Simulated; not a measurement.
# Band gap of WSeTe/WSeTe (multilayer of trigonal-prismatic sheets) from density functionals to GW, part 2 of 2

Aim: the gap of WSeTe/WSeTe (multilayer of trigonal-prismatic sheets) at several levels of theory on one structure, with the time that each takes.

Density functionals, hybrids and G0W0, plane waves, PAW. Known limits of the many-body steps: finite bands, screening cutoff and k mesh; no spin-orbit coupling in G0W0; screening cutoff under 40 eV in some runs.

So far. Step 2 (PBEsol on the 6×6×1 mesh): Over mesh and path the gap is 0.819 eV, from k = Γ to k = (0.200, 0.200, 0.000). The least direct gap found is 1.161 eV, at k = (0.333, 0.333, 0.000). On the 6×6×1 mesh alone the same run gives 0.875 eV, so that mesh misses an edge of PBEsol: 0.875 − 0.819 = +0.056 eV. The program's warnings for this run: xc potential rough in thin density.

## 4. HSE06 on the 6×6×1 mesh

HSE06 mixes in a quarter of exact exchange at short range.

This step: DFT, HSE06, plane waves, PAW; PAW set soft_1.

Contents of input.yaml:

```yaml
crystal:
  lattice:
    - [3.3381685481, 0.0, 0.0]
    - [-1.6690842741, 2.8909387648, 0.0]
    - [0.0, 0.0, 43.1]
  atoms:
    - { symbol: W, position: [0.3333333333, 0.6666666667, 0.4280270667] }
    - { symbol: Se, position: [0.6666666667, 0.3333333333, 0.4658716823] }
    - { symbol: Te, position: [0.6666666667, 0.3333333333, 0.3844473723] }
    - { symbol: W, position: [0.6666666667, 0.3333333333, 0.5777427497] }
    - { symbol: Se, position: [0.3333333333, 0.6666666667, 0.6155526277] }
    - { symbol: Te, position: [0.3333333333, 0.6666666667, 0.5340792622] }
  periodic: [true, true, false]
kpoints:
  mp_grid: { grid: [6, 6, 1] }
  band_path:
    path:
      - [0.0, 0.0, 0.0]
      - [0.5, 0.0, 0.0]
      - [0.3333333333, 0.3333333333, 0.0]
      - [0.2, 0.2, 0.0]
    npoints: 1
hamiltonian:
  xc: hse06
  pseudopotentials: { kind: paw, paw: { folder: soft_1 } }
scf:
  occupations: { method: fixed }
  n_extra_bands: 6
output:
  eigenvalues: true
```

Run with:

```sh
dft run input.yaml --threads 4 --pin off --max-ram 17510MiB --backend cpu --events-out ev --progress --plain --runs-dir out
```

Numbers of over 12 decimals in the logs are rounded to 6 here.

The program printed:

```text
[...]
davidson cushion auto → on  (no smearing: the cushion is to keep the highest requested band from converging to the state above it; pin scf.eigensolver.cushion to override)
Crystal: 6 atoms, lattice volume = 415.934 Å³
Basis set: ecut = 420 eV, 8245 PW (Γ)
Bands: 52, of which v1, the nominal top of the filled ones, is band 46 counted from 1 (45 counted from 0)
Symmetry: 6 space group operations
[...]
k-points: 7 of 36 (time reversal used)
[...]
k-point 0: bands = [... 42 lower, -5.7255, -5.7255, -5.6459, -4.9214, -1.9507, -1.9507, -1.2286, -1.1687, ... 2 higher]
  k-point 1: bands = [... 42 lower, -6.4748, -6.1240, -5.7962, -5.4624, -2.7062, -2.1941, -2.1308, -1.9095, ... 2 higher]
  k-point 2: bands = [... 42 lower, -6.7795, -6.4146, -6.2377, -5.7205, -3.2273, -2.6804, -2.4785, -1.9793, ... 2 higher]
  k-point 6: bands = [... 42 lower, -7.9808, -7.3509, -5.6157, -4.9440, -3.4318, -2.8631, -2.7528, -1.8028, ... 2 higher]
  the weakly bound empty levels are not read free of the cell's end (exact_exchange)
[key lines of the parts left out:]
Free energy (F): -45685.297292 eV
Fermi energy:    -4.921436 eV
```

The job ended after 3.6 min (4 threads of Arm Neoverse V1, shared host; peak memory 7.6 GiB).

Numbers from this step:

- gap: 1.209 eV
- valence top at: Γ
- conduction bottom at: k = (0.200, 0.200, 0.000)
- least direct gap: 1.512 eV
- ionisation potential (top face): 5.639 eV
- electron affinity (top face): 4.430 eV
- exact-exchange fraction: 0.25

Over mesh and listed points the gap is 1.209 eV, from k = Γ to k = (0.200, 0.200, 0.000). The least direct gap found is 1.512 eV, at k = (0.333, 0.333, 0.000). On the 6×6×1 mesh alone the same run gives 1.273 eV, so that mesh misses an edge of HSE06: 1.273 − 1.209 = +0.064 eV. HSE06 against PBEsol: 1.209 − 0.819 = +0.390 eV, with the same mesh, files and cutoff, and both edges at the same k points. The program's warnings for this run: metallic iterate.

## 5. G0W0@PBEsol, 6×6×1 mesh, 494 empty bands, screening to 65 eV, PAW set soft_1 files

G0W0 replaces the xc potential by a self-energy built once from the orbitals of the start. Levels are corrected in the window of bands that the input names, at points of the mesh.

This step: G0W0 on PBEsol, plane waves, PAW; PAW set soft_1.

Changes to input.yaml since step 4:

```diff
@@ -15,16 +15,13 @@
   mp_grid: { grid: [6, 6, 1] }
-  band_path:
-    path:
-      - [0.0, 0.0, 0.0]
-      - [0.5, 0.0, 0.0]
-      - [0.3333333333, 0.3333333333, 0.0]
-      - [0.2, 0.2, 0.0]
-    npoints: 1
 hamiltonian:
-  xc: hse06
-  pseudopotentials: { kind: paw, paw: { folder: soft_1 } }
+  xc: pbesol
+  pseudopotentials: { kind: paw, paw: { folder: soft_1 }, xc_functional: pbe }
 scf:
   occupations: { method: fixed }
-  n_extra_bands: 6
-output:
-  eigenvalues: true
+  convergence: { dr2_threshold: 1.0e-10 }
+gw:
+  n_empty_bands: 494
+  ecut_chi: 65.0
+  qp_bands: [v2, c2]
+  qp_kpoints: band_edges
+  screening: { model: contour_deformation }
```

The program printed:

```text
[...]
Crystal: 6 atoms, lattice volume = 415.934 Å³
Basis set: ecut = 420 eV, 8245 PW (Γ)
Bands: 56, of which v1, the nominal top of the filled ones, is band 46 counted from 1 (45 counted from 0)
Symmetry: 6 space group operations
[...]
k-points: 7 of 36 (time reversal used)
[...]
1    48     -2.5113   -13.3902    -3.7618   -17.7384  0.7464    -1.9150    -1.9250  root
[...]
6    45     -5.2752   -17.6813     0.5412   -17.1986  0.7380    -5.2167    -5.2167  root
     6    46     -4.7408   -17.5691     0.4189   -17.2413  0.7399    -4.6498    -4.6496  root
     6    47     -3.5797   -15.2602    -3.7125   -19.5884  0.7323    -2.9539    -2.9639  root
     6    48     -3.0908   -12.8322    -3.5634   -16.8906  0.7503    -2.5900    -2.5959  root
[key lines of the parts left out:]
SCF converged after 20 iterations
Free energy (F): -45168.546844 eV
Fermi energy:    -4.661669 eV
```

Run time: 13 min. Hardware: 4 threads; peak memory 5.9 GiB; 49 min of CPU time.

This step gave:

```yaml
bands_summed: 540
plane_waves_in_the_screening_matrix: 489
g0w0_gap_over_the_corrected_points: 1.249 eV
k_of_the_valence_top: 0, 0, 0
k_of_the_conduction_bottom: 0.1667, 0.1667, 0
starting_gap_on_the_mesh: 0.8746 eV
z_at_the_valence_top: 0.7453
z_at_the_conduction_bottom: 0.7498
least_direct_g0w0_gap_over_the_corrected_points: 1.686 eV
```

Over all 7 irreducible mesh points the G0W0 gap is 1.249 eV, from k = Γ to k = (0.167, 0.167, 0.000). The PBEsol gap of this run on the mesh is 0.875 eV. The two states that bound the G0W0 gap lie that far apart at the start, so the correction of the gap is 1.249 − 0.875 = +0.374 eV. The program's warnings for this run: metallic iterate.

## 6. Gap and time by level

Each gap is the least one over the points named; times are wall times on shared hosts, not benchmarks. A G0W0 time includes the run's own self-consistent start. Runs with listed points see these and the mesh alone, so an edge that moves elsewhere is missed. Rows marked * are further runs, not shown as steps, whose inputs differ from the G0W0 step on the same start in the columns given; solver thresholds can differ too.

```csv
level,mesh,"files, cutoff","bands summed, screening",points,gap (eV),valence top,conduction bottom,least direct gap (eV),time
PBEsol,6×6×1,"soft_1 PAW, 420 eV",-,mesh and path,0.819,Γ,"(0.200, 0.200, 0.000)",1.161,18 s
PBEsol+SOC,6×6×1,"soft_1 PAW, 420 eV",-,mesh and listed points,0.623,"(0.333, 0.333, 0.000)","(0.200, 0.200, 0.000)",0.881,67 s
HSE06,6×6×1,"soft_1 PAW, 420 eV",-,mesh and listed points,1.209,Γ,"(0.200, 0.200, 0.000)",1.512,3.6 min
G0W0@PBEsol*,6×6×1,"soft_1 PAW, 420 eV","250, 36 eV",all 7 irreducible mesh points,1.201,Γ,"(0.167, 0.167, 0.000)",1.714,2.5 min
G0W0@PBEsol,6×6×1,"soft_1 PAW, 420 eV","540, 65 eV",all 7 irreducible mesh points,1.249,Γ,"(0.167, 0.167, 0.000)",1.686,13 min
```

## 7. Outcome

| Item | Value |
| --- | --- |
| PBEsol, over mesh and path | 0.819 eV |
| PBEsol+SOC, over mesh and listed points | 0.623 eV |
| HSE06, over mesh and listed points | 1.209 eV |
| G0W0@PBEsol (540 bands, 6×6×1), over all 7 irreducible mesh points | 1.249 eV |
| known limits | finite bands, screening cutoff and k mesh; no spin-orbit coupling in G0W0; screening cutoff under 40 eV in some runs |

**Reading.** The rows run from 0.623 eV (PBEsol+SOC) to 1.249 eV (G0W0@PBEsol (540 bands, 6×6×1)). They differ in bands and screening cutoff of G0W0 and the points over which the gap was sought as well as in level, so only pairs that share these are like for like. HSE06 against PBEsol: 1.209 − 0.819 = +0.390 eV, with the same mesh, files and cutoff, and both edges at the same k points. G0W0@PBEsol (540 bands, 6×6×1) moves the gap of its own start on the mesh by 1.249 − 0.875 = +0.374 eV, between the same two levels. Over mesh and path, PBEsol puts the conduction bottom at k = (0.200, 0.200, 0.000), where no G0W0 correction was computed. The G0W0 gap over the whole zone is therefore not known from this run; at its settings it can only be equal to or under the 1.249 eV found, and no correction is carried over from another point. For the start itself the gap is 0.819 eV over mesh and path and 0.875 eV on the mesh of the G0W0 run. What spin-orbit coupling does to the G0W0 levels was not computed, so no sum with the G0W0 gap is formed. For G0W0@PBEsol: from 250 bands and 36 eV to 540 bands and 65 eV the gap moves by 1.249 − 1.201 = +0.048 eV; bands and screening cutoff rise together, so their parts are not told apart. Two runs can't test a law of convergence, so the limit is not known. For G0W0@PBEsol (540 bands, 6×6×1): the program's warnings for this run: metallic iterate. For the further run with 250 bands on the 6×6×1 mesh, the program warns: metallic iterate. The G0W0 runs are scalar-relativistic. No pair of G0W0 runs that differ in the mesh alone is shown (6×6×1 is a supercell whose nearest images lie 20 Å apart), so the error from the mesh is not known here. G0W0 is shown with one set of atomic data (soft_1 PAW), so the error from the files is not known here. A screening cutoff under 40 eV is crude: G0W0@PBEsol with 250 bands at 36 eV.

[Paths, hosts, dates, memory and timing lines, banners, echoed tables and standing remarks are left out of the program output.]

[Logs are printed without paths, hosts, clocks, repeated set-up lines and the standing remarks that a program may print on its own settings, such as how far it seeks lower states.]

[Runs of the session that timed out or met a known fault of the program may be left out.]

[Cells called generated may have been cut or substituted from an entry of the Crystallography Open Database or the Materials Project.]

[Hosts, paths, dates, database ids (printed as entryN), source tags and the programs' standing remarks are cut or masked in the printed files.]
